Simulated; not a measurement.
```
A hypothetical structure for YIn2Mo
1.0
     2.09024   -5.49519    0.00000
     2.09024    5.49519    0.00000
     0.00000    0.00000    8.13013
In Mo Y
4 2 2
Direct
  0.36410 0.63590 0.04542
  0.63590 0.36410 0.95458
  0.36410 0.63590 0.45458
  0.63590 0.36410 0.54542
  0.21240 0.78760 0.75000
  0.78760 0.21240 0.25000
  0.06596 0.93404 0.25000
  0.93404 0.06596 0.75000
# method: DFT, PBE, plane-wave PAW, files of the set soft_1, scalar-relativistic, no spin, cell and ions relaxed at zero pressure; PAW set soft_1 (and 1 further level or step)
# program: unnamed code
# settings of one run: cutoff 420 eV, 7×7×4 k-mesh, Fermi-Dirac occupations, smearing width 0.05 eV, PAW set soft 1
# cost: 2 runs, 73 s in all on 4 threads of Arm Neoverse V1, shared host (the runs of this entry)
# notes: Bands cross the Fermi level, so it is a metal or semimetal at this level. The runs have no spin, and magnetism wasn’t tested.
# space group, relaxed: Cmcm
# conventional cell: a = 4.180, b = 10.990, c = 8.130 Å; α = 90.0°, β = 90.0°, γ = 90.0°
# volume per atom: 23.35 Å³ (guess 23.34)
```

[Logs are printed without paths, hosts, clocks, repeated set-up lines and the standing remarks that a program may print on its own settings, such as how far it seeks lower states.]

[Hosts, paths, dates, database ids (printed as entryN), source tags and the programs' standing remarks are cut or masked in the printed files.]
